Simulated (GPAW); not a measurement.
**BeTe (honeycomb monolayer): G0W0 on several meshes in GPAW**

Wanted: mesh dependence and cost of G0W0 for BeTe (honeycomb monolayer).

Calculated with GPAW 26.7.0; PBE and many-body steps on it, plane waves.

### Step 1. Starting point

The cell holds 2 atoms: 1 Be and 1 Te. Cell: a = 4.035 Å, b = 4.035 Å, c = 11.400 Å, α = 90.0°, β = 90.0°, γ = 120.0°. Vacuum lies along c.

Structure file:

```cif
data_structure
_symmetry_space_group_name_H-M 'P 1'
_symmetry_Int_Tables_number 1
_cell_length_a 4.0348
_cell_length_b 4.0348
_cell_length_c 11.4000
_cell_angle_alpha 90.000
_cell_angle_beta 90.000
_cell_angle_gamma 120.000
_cell_volume 160.73
loop_
_atom_site_label
_atom_site_type_symbol
_atom_site_fract_x
_atom_site_fract_y
_atom_site_fract_z
_atom_site_occupancy
Be1 Be 0.33333 0.66667 0.49747 1
Te2 Te 0.66667 0.33333 0.50252 1
```

The structure was relaxed with PBE. The runs that relaxed it are not among those shown. Spin-orbit coupling is left out unless a step names it.

### Step 2. Empty states on the mesh, 9×9×1 mesh, 374 bands

This step: GPAW 26.7.0; DFT, PBE, plane waves, PAW.

The sums over transitions need many empty states on a uniform mesh; this step solves for them.

The input, run.py:

```python
import json
import numpy as np
from gpaw.mpi import world
from gpaw import GPAW

calc = GPAW('gs.gpw').fixed_density(kpts={'size': (9, 9, 1), 'gamma': True},
    nbands=436,
    convergence={'bands': 374},
    txt='nscf.txt')
calc.write('full.gpw', mode='all')
res = {}
kpts = calc.get_ibz_k_points()
res['kpts'] = kpts
res['eigenvalues'] = [calc.get_eigenvalues(kpt=k) for k in range(len(kpts))]
res['n_electrons'] = calc.get_number_of_electrons()

if world.rank == 0:
    with open('result.json', 'w') as f:
        json.dump(res, f, default=lambda x: x.tolist())
```

Command:

```bash
$ mpirun -n 8 gpaw python run.py
```

Numbers of over 12 decimals in the logs are rounded to 6 here.

The log of the run:

```text
Diagonalizing LCAO Hamiltonian
Converting LCAO to pw mode
convergence criteria:
- Maximum integral of absolute [eigenst]ate change: 4e-08 eV^2 / valence electron
maximum number of iterations: 100

SCF iterations
|iter     |     time |      energy | eigst |  dens |
|iter:   1|  |             | +5.35 |       |
|iter:   2|  |             | +4.19 |       |
|iter:   3|  |             | +3.08 |       |
[...]
|iter:  18|  |             | -6.97 |       |
|iter:  19|  |             | -7.26 |       |
|iter:  20|  |             | -7.48c|       |
SCF steps: 20
  __  _  _
 | _ |_)|_||  |
 |__||  | ||/\| - 26.7.0

Input parameters:
  mode=PW(ecut=600.0),
  convergence={'bands': 374},
  gpts=array([24, 24, 70]),
  kpts=MonkhorstPack(size=(9, 9, 1), gamma=True),
  maxiter=100,
  nbands=436,
  occupations=Occupations(name='fermi-dirac', width=0.001, fixmagmom=False),
  parallel={},
  xc=XC(name='PBE')
# Writing to full.gpw (mode='all')
  [... matrices ...]

timing:  # [seconds]
  Total: 0.368  # ━━━━━━━━━━━━━━━━━━━━━━━━━━━━━━━━━━━━━━━━━━━━━━━━━━━━━━━━━━━
```

Run time: 4.3 min. Hardware: 8 MPI ranks of Arm Neoverse V2, shared host; peak memory 2.3 GiB; 31 min of CPU time.

Numbers from this step:

* gap: 3.059 eV
* k of the valence top: 0.3333, 0.3333, 0
* k of the conduction bottom: 0.3333, 0.3333, 0
* least direct gap: 3.059 eV
* k points computed: 12
* lowest point of the top converged band, above the valence top: 98.5458 eV

On this mesh the gap is 3.059 eV.

### Step 3. 9×9×1

G0W0 replaces the xc potential by the self-energy, built once from these orbitals. Only a window of levels is corrected, while the sums run over the empty bands that the input names.

This step: G0W0 on PBE, plane waves, PAW.

The input, run.py:

```python
import json
import numpy as np
from gpaw.mpi import world
from gpaw.response.g0w0 import G0W0

gw = G0W0('full.gpw',
    filename='gw',
    kpts=[0, 6],
    bands=(2, 6),
    ecut=60,
    nbands=169,
    truncation='2D',
    integrate_gamma='sphere',
    q0_correction=True,
    frequencies={'type': 'nonlinear', 'domega0': 0.15, 'omega2': 15.0},
    eta=0.1,
    nblocksmax=True)
gw.calculate()
res = {mode: {k: v for k, v in r.items() if k != 'sigma_eskwn'}
       for mode, r in gw.all_results.items()}

if world.rank == 0:
    with open('result.json', 'w') as f:
        json.dump(res, f, default=lambda x: x.tolist())
```

Command:

```bash
$ mpirun -n 8 gpaw python run.py
```

The log of the run:

```text
Using integrator: PointIntegrator
NonLinearFrequencyDescriptor(from 0.000 to 72.497 eV, 162 points)
Nonperiodic BCs:  [False False  True]
Using integrator: PointIntegrator
NonLinearFrequencyDescriptor(from 0.000 to 72.497 eV, 162 points)
Nonperiodic BCs:  [False False  True]
Applying analytical 2D correction to W:
    Evaluating Gamma point contribution to W on a 13x13x1 grid
  ___  _ _ _
 |   || | | |
 | | || | | |
 |__ ||_____|
 |___|

BZ k-points: Symmetries present (total): 6

  [... matrices ...]
81 k-points: 9 x 9 x 1 Monkhorst-Pack grid
12 k-points in the irreducible part of the Brillouin zone
       k-points in crystal coordinates                weights
   0:     0.00000000    0.00000000    0.00000000          1/81
   1:     0.11111111    0.00000000    0.00000000          6/81
   2:     0.22222222   -0.11111111    0.00000000          6/81
   3:     0.22222222    0.00000000    0.00000000          6/81
   4:     0.33333333   -0.11111111    0.00000000         12/81
   5:     0.33333333    0.00000000    0.00000000          6/81
   6:     0.33333333    0.33333333    0.00000000          2/81
   7:     0.44444444   -0.22222222    0.00000000          6/81
   8:     0.44444444   -0.11111111    0.00000000         12/81
   9:     0.44444444    0.00000000    0.00000000          6/81
          ...
  11:     0.44444444    0.44444444    0.00000000          6/81

Distributing spins, k-points and bands (1 x 2 x 4) over 1 process
Number of blocks: 8

Quasi particle states:
k-points (IBZ indices): [0, 6]
Band range: (2, 6)
  [... matrices ...]
Computational parameters:
Plane wave cut-off: 60 eV
Number of bands: 169
Coulomb cutoff: 2D
Broadening: 0.1 eV

fxc modes: GW
Kernel: RPA
Using full-frequency real axis integration
Summing all q:

Calculating screened Coulomb potential
2D Coulomb truncation
NonLinearFrequencyDescriptor(from 0.000 to 72.497 eV, 162 points)
Removing empty qpoint cache files...

Calculating chi0 body with:
    Ground state adapter containing:
    Number of spins: 1
    Number of kpoints: 81
    Number of irreducible kpoints: 12
    Number of completely occupied states: 4
    Number of partially occupied states: 4
    Occupied states memory: 2.4609375 M / cpu

    Linear response parametrization:
    q_c: [0.0, 0.0, 0.0]
    Number of frequency points: 162
    Planewave cutoff: 60.0
    Number of bands: 169
    Number of planewaves: 189
    Broadening (eta): 0.1
    comm.size: 8
    kncomm.size: 1
    blockcomm.size: 8

    Memory estimate of potentially large arrays:
        chi0_wGG: 11.037449 M / cpu
Integrating chi0 body.

Symmetries of q_c:
    Direct symmetries (Uq -> q): 6
    Indirect symmetries (TUq -> q): 6
In total 12 allowed symmetries.

  [... matrices ...]
12 groups of equivalent kpoints. 85.185185% reduction.

Integral kind: spectral function
Integrating chi0 head and wings.

Symmetries of q_c:
    Direct symmetries (Uq -> q): 6
    Indirect symmetries (TUq -> q): 6
In total 12 allowed symmetries.

  [... matrices ...]
12 groups of equivalent kpoints. 85.185185% reduction.

Integral kind: spectral function wings

Calculating chi0 body with:
    Ground state adapter containing:
    Number of spins: 1
    Number of kpoints: 81
    Number of irreducible kpoints: 12
    Number of completely occupied states: 4
    Number of partially occupied states: 4
    Occupied states memory: 2.4609375 M / cpu

[... the further q-points ...]

Results:
f:      Occupation numbers
eps:     KS-eigenvalues [eV]
vxc:     KS vxc [eV]
exx:     Exact exchange [eV]
sigma:   Self-energies [eV]
dsigma:  Self-energy derivatives
Z:       Renormalization factors
qp:      QP-energies [eV]

k-point 0 (0): (0.000, 0.000, 0.000)                GW
band       f     eps     vxc     exx   sigma  dsigma       Z      qp
                                                                   GW
   2   1.000  -3.388 -13.927 -15.975   0.891  -0.271   0.787  -4.298
   3   1.000  -3.388 -13.927 -15.975   0.891  -0.271   0.787  -4.298
   4   0.000   0.806 -10.483  -6.456  -2.760  -0.260   0.794   1.811
   5   0.000   1.824  -4.955  -2.487  -1.853  -0.183   0.845   2.344

k-point 1 (6): (0.333, 0.333, 0.000)                GW
band       f     eps     vxc     exx   sigma  dsigma       Z      qp
                                                                   GW
   2   1.000  -6.314 -11.820 -15.149   1.780  -0.396   0.716  -7.424
   3   1.000  -2.932 -12.578 -14.870   0.932  -0.300   0.769  -3.978
   4   0.000   0.127  -8.007  -3.959  -3.041  -0.294   0.773   0.905
   5   0.000   3.408  -6.203  -2.754  -2.721  -0.265   0.791   3.984
```

Wall time 2.5 min (8 MPI ranks); peak memory 2.8 GiB.

Numbers from this step:

```
G0W0 gap on the points computed              : 4.883 eV
least direct G0W0 gap on the computed points : 4.883 eV
Z at the valence top                         : 0.7691
Z at the conduction bottom                   : 0.7729
starting gap on the mesh                     : 3.059 eV
k of the valence top                         : 0.3333, 0.3333, 0
k of the conduction bottom                   : 0.3333, 0.3333, 0
```

The gap on the mesh goes from 3.06 eV to 4.88 eV, a correction of +1.82 eV.

### Step 4. Empty states on the mesh, 6×6×1 mesh, 179 bands

This step: DFT, PBE, plane waves, PAW.

The input, run.py:

```python
import json
import numpy as np
from gpaw.mpi import world
from gpaw import GPAW

calc = GPAW('gs.gpw').fixed_density(kpts={'size': (6, 6, 1), 'gamma': True},
    nbands=208,
    convergence={'bands': 179},
    txt='nscf.txt')
calc.write('full.gpw', mode='all')
res = {}
kpts = calc.get_ibz_k_points()
res['kpts'] = kpts
res['eigenvalues'] = [calc.get_eigenvalues(kpt=k) for k in range(len(kpts))]
res['n_electrons'] = calc.get_number_of_electrons()

if world.rank == 0:
    with open('result.json', 'w') as f:
        json.dump(res, f, default=lambda x: x.tolist())
```

Command:

```bash
$ mpirun -n 8 gpaw python run.py
```

The log of the run:

```text
Diagonalizing LCAO Hamiltonian
Converting LCAO to pw mode
convergence criteria:
- Maximum integral of absolute [eigenst]ate change: 4e-08 eV^2 / valence electron
maximum number of iterations: 100

SCF iterations
|iter     |     time |      energy | eigst |  dens |
|iter:   1|  |             | +4.95 |       |
|iter:   2|  |             | +3.73 |       |
|iter:   3|  |             | +2.63 |       |
[...]
|iter:  16|  |             | -6.92 |       |
|iter:  17|  |             | -7.19 |       |
|iter:  18|  |             | -7.52c|       |
SCF steps: 18
  __  _  _
 | _ |_)|_||  |
 |__||  | ||/\| - 26.7.0

Input parameters:
  mode=PW(ecut=600.0),
  convergence={'bands': 179},
  gpts=array([24, 24, 70]),
  kpts=MonkhorstPack(size=(6, 6, 1), gamma=True),
  maxiter=100,
  nbands=208,
  occupations=Occupations(name='fermi-dirac', width=0.001, fixmagmom=False),
  parallel={},
  xc=XC(name='PBE')
# Writing to full.gpw (mode='all')
  [... matrices ...]

timing:  # [seconds]
  Total: 0.116  # ━━━━━━━━━━━━━━━━━━━━━━━━━━━━━━━━━━━━━━━━━━━━━━━━━━━━━━━━━━━
```

The job ended after 47 s (8 MPI ranks; peak memory 1.7 GiB; 6.1 min of CPU time).

Numbers from this step:

- gap: 3.059 eV
- k of the valence top: 0.3333, 0.3333, 0
- k of the conduction bottom: 0.3333, 0.3333, 0
- least direct gap: 3.059 eV
- k points computed: 7
- lowest point of the top converged band, above the valence top: 60.3278 eV

On this mesh the gap is 3.059 eV.

### Step 5. 6×6×1

This step: G0W0 on PBE, plane waves, PAW.

The input, run.py:

```python
import json
import numpy as np
from gpaw.mpi import world
from gpaw.response.g0w0 import G0W0

gw = G0W0('full.gpw',
    filename='gw',
    kpts=[0, 4],
    bands=(2, 6),
    ecut=60,
    nbands=169,
    truncation='2D',
    integrate_gamma='sphere',
    q0_correction=True,
    frequencies={'type': 'nonlinear', 'domega0': 0.15, 'omega2': 15.0},
    eta=0.1,
    nblocksmax=True)
gw.calculate()
res = {mode: {k: v for k, v in r.items() if k != 'sigma_eskwn'}
       for mode, r in gw.all_results.items()}

if world.rank == 0:
    with open('result.json', 'w') as f:
        json.dump(res, f, default=lambda x: x.tolist())
```

Command:

```bash
$ mpirun -n 8 gpaw python run.py
```

The log of the run:

```text
Using integrator: PointIntegrator
NonLinearFrequencyDescriptor(from 0.000 to 72.497 eV, 162 points)
Nonperiodic BCs:  [False False  True]
Using integrator: PointIntegrator
NonLinearFrequencyDescriptor(from 0.000 to 72.497 eV, 162 points)
Nonperiodic BCs:  [False False  True]
Applying analytical 2D correction to W:
    Evaluating Gamma point contribution to W on a 19x19x1 grid
  ___  _ _ _
 |   || | | |
 | | || | | |
 |__ ||_____|
 |___|

BZ k-points: Symmetries present (total): 6

  [... matrices ...]
36 k-points: 6 x 6 x 1 Monkhorst-Pack grid + [1/12,1/12,0.000000]
7 k-points in the irreducible part of the Brillouin zone
       k-points in crystal coordinates                weights
   0:     0.00000000    0.00000000    0.00000000          1/36
   1:     0.16666667    0.00000000    0.00000000          6/36
   2:     0.33333333   -0.16666667    0.00000000          6/36
   3:     0.33333333    0.00000000    0.00000000          6/36
   4:     0.33333333    0.33333333    0.00000000          2/36
   5:     0.50000000    0.33333333    0.00000000         12/36
   6:     0.50000000    0.50000000    0.00000000          3/36

Distributing spins, k-points and bands (1 x 2 x 4) over 1 process
Number of blocks: 8

Quasi particle states:
k-points (IBZ indices): [0, 4]
Band range: (2, 6)
  [... matrices ...]
Computational parameters:
Plane wave cut-off: 60 eV
Number of bands: 169
Coulomb cutoff: 2D
Broadening: 0.1 eV

fxc modes: GW
Kernel: RPA
Using full-frequency real axis integration
Summing all q:

Calculating screened Coulomb potential
2D Coulomb truncation
NonLinearFrequencyDescriptor(from 0.000 to 72.497 eV, 162 points)
Removing empty qpoint cache files...

Calculating chi0 body with:
    Ground state adapter containing:
    Number of spins: 1
    Number of kpoints: 36
[...]
q_c: [1.3877787807814457e-17, 1.3877787807814457e-17, 0.0]
    Number of frequency points: 162
    Planewave cutoff: 60.0
    Number of bands: 169
    Number of planewaves: 189
    Broadening (eta): 0.1
    comm.size: 8
    kncomm.size: 1
    blockcomm.size: 8

    Memory estimate of potentially large arrays:
        chi0_wGG: 11.037449 M / cpu
Integrating chi0 body.

Symmetries of q_c:
    Direct symmetries (Uq -> q): 6
    Indirect symmetries (TUq -> q): 6
In total 12 allowed symmetries.

  [... matrices ...]
7 groups of equivalent kpoints. 80.555556% reduction.

Integral kind: spectral function
Integrating chi0 head and wings.

Symmetries of q_c:
    Direct symmetries (Uq -> q): 6
    Indirect symmetries (TUq -> q): 6
In total 12 allowed symmetries.

  [... matrices ...]
7 groups of equivalent kpoints. 80.555556% reduction.

Integral kind: spectral function wings

Calculating chi0 body with:
    Ground state adapter containing:
    Number of spins: 1
    Number of kpoints: 36
    Number of irreducible kpoints: 7
    Number of completely occupied states: 4
    Number of partially occupied states: 4
[... the further q-points ...]

Results:
f:      Occupation numbers
eps:     KS-eigenvalues [eV]
vxc:     KS vxc [eV]
exx:     Exact exchange [eV]
sigma:   Self-energies [eV]
dsigma:  Self-energy derivatives
Z:       Renormalization factors
qp:      QP-energies [eV]

k-point 0 (0): (0.000, 0.000, 0.000)                GW
band       f     eps     vxc     exx   sigma  dsigma       Z      qp
                                                                   GW
   2   1.000  -3.388 -13.927 -15.994   0.868  -0.252   0.799  -4.345
   3   1.000  -3.388 -13.927 -15.994   0.868  -0.252   0.799  -4.345
   4   0.000   0.806 -10.483  -6.439  -2.752  -0.256   0.796   1.835
[...]
k-point 1 (4): (0.333, 0.333, 0.000)                GW
band       f     eps     vxc     exx   sigma  dsigma       Z      qp
                                                                   GW
[...]
4   0.000   0.127  -8.007  -3.959  -3.012  -0.290   0.775   0.930
   5   0.000   3.408  -6.203  -2.754  -2.703  -0.252   0.799   4.004
```

Run time: 37 s. Hardware: 8 MPI ranks; peak memory 2.5 GiB.

Numbers from this step:

| Quantity | Value |
| --- | --- |
| G0W0 gap on the points computed | 4.954 eV |
| least direct G0W0 gap on the computed points | 4.954 eV |
| Z at the valence top | 0.7865 |
| Z at the conduction bottom | 0.7750 |
| starting gap on the mesh | 3.059 eV |
| k of the valence top | 0.3333, 0.3333, 0 |
| k of the conduction bottom | 0.3333, 0.3333, 0 |

Against G0W0 in GPAW (9×9×1 mesh, 169 bands, screening to 60 eV, full frequency, Hilbert transform), the gap moves by +0.070 eV.

### Step 6. The runs together

Times are wall times on 8 MPI ranks of Arm Neoverse V2, shared host, good to a factor of about two.

| run | mesh | bands | screening cutoff (eV) | DFT gap (eV) | gap on the mesh (eV) | direct (eV) | time |
| --- | --- | --- | --- | --- | --- | --- | --- |
| 9×9×1 | 9×9×1 | 169 | 60 | 3.059 | 4.883 | 4.883 | 2.5 min |
| 6×6×1 | 6×6×1 | 169 | 60 | 3.059 | 4.954 | 4.954 | 37 s |

### Step 7. Outcome

- 9×9×1: 4.883 eV
- 6×6×1: 4.954 eV
- known limits: not at the basis limit; no spin-orbit coupling

In words: 6×6×1: +0.070 eV against 9×9×1. Bands and cutoff are finite, so the gap is not at the basis limit. The miss can reach some tenths of an eV and take either sign; the mesh is an error of its own. These stock PAW sets were not made for GW; the filled d or f shell of Te lies in the frozen core, which bears on start and correction. In the G0W0 runs levels were corrected at 2 k points alone, so a gap called «on the mesh» is the least over those, and an edge elsewhere would be missed. The many-body steps are scalar-relativistic: spin-orbit coupling is not in them.

[Paths, hosts, dates, memory and timing lines, banners, echoed tables and standing remarks are left out of the program output.]

[Logs are printed without paths, hosts, clocks, repeated set-up lines and the standing remarks that a program may print on its own settings, such as how far it seeks lower states.]

[Runs of the session that timed out or met a known fault of the program may be left out.]

[Hosts, paths, dates, database ids (printed as entryN), source tags and the programs' standing remarks are cut or masked in the printed files.]
